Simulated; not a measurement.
## 1T-BiTeBr monolayer: gap against applied field, fitted and tested on a withheld row

System: 1T-BiTeBr monolayer, 1 Br, 1 Bi and 1 Te in the cell. Cell as run: a = 4.211, b = 4.211, c = 21.536 Å, angles 90.0, 90.0, 120.0°, 3 atoms. From the study “1T-BiTeBr monolayer in a perpendicular field”.

Method: plane-wave DFT, LDA, built-in PAW; response to a field along the normal, atoms held. The program's warnings: xc potential rough in thin density. Semilocal functionals give gaps that are too small, and excitons are not included. The field series itself is without spin-orbit coupling.

The smaller of the gaps on the path and on the k-mesh, counted as 0 under 0.03 eV.

Computed values, one withheld:

```tsv
applied field (V/Å)	gap (eV)
-0.05	1.6136
0	1.6120
0.05	?
0.1	1.6088
0.2	1.6054
0.3	1.6019
```

Choose a law, fit it, and give the withheld gap (applied field = 0.05 V/Å).

**Law.** A field shifts band edges to first order where they sit on different layers and to second order through mixing, so the gap is fitted as a parabola in the field. In symbols, E_g = c0 + c1 F + c2 F², with gap in eV.

**Fit.** Least squares on 5 rows gives c0 = 1.61202, c1 = -0.031708 and c2 = -0.0067803.

```tsv
applied field (V/Å)	computed	fit	computed − fit
-0.05	1.6136	1.61359	0.00001
0	1.6120	1.61202	-0.00002
0.1	1.6088	1.60878	0.00002
0.2	1.6054	1.60541	-0.00001
0.3	1.6019	1.60190	0.00000
```

The linear term is -0.0317 eV per V/Å and the quadratic one -0.00678 eV per (V/Å)².

**Prediction.** At applied field = 0.05 V/Å the law predicts 1.61042 eV. The computed value is 1.6105 eV, 0.00008 above the prediction (under 0.1 % of it). The row lies between fitted rows, so this is an interpolation. The miss is 6 times the rms residual of the fit, 0.00001.

Wall times in the study that this comes from, which may hold more runs than are used here (LDA, BiTeBr, 3 atoms, k-mesh 12×12×1, cutoff 420 eV), all on 4 threads of Intel Xeon Platinum 8488C (Sapphire Rapids), shared host:

| run | runs | wall time |
| --- | --- | --- |
| SCF, bands and DOS | 2 | 9.1 to 9.4 s each |
| SCF and bands | 4 | 5.3 to 5.8 s each |

[Logs are printed without paths, hosts, clocks, repeated set-up lines and the standing remarks that a program may print on its own settings, such as how far it seeks lower states.]

[Hosts, paths, dates, database ids (printed as entryN), source tags and the programs' standing remarks are cut or masked in the printed files.]

[Maps of the electrostatic potential energy from the program leave out the sawtooth potential of an applied field or a dipole correction, so their vacuum need not be flat; planar profiles and work functions include it.]
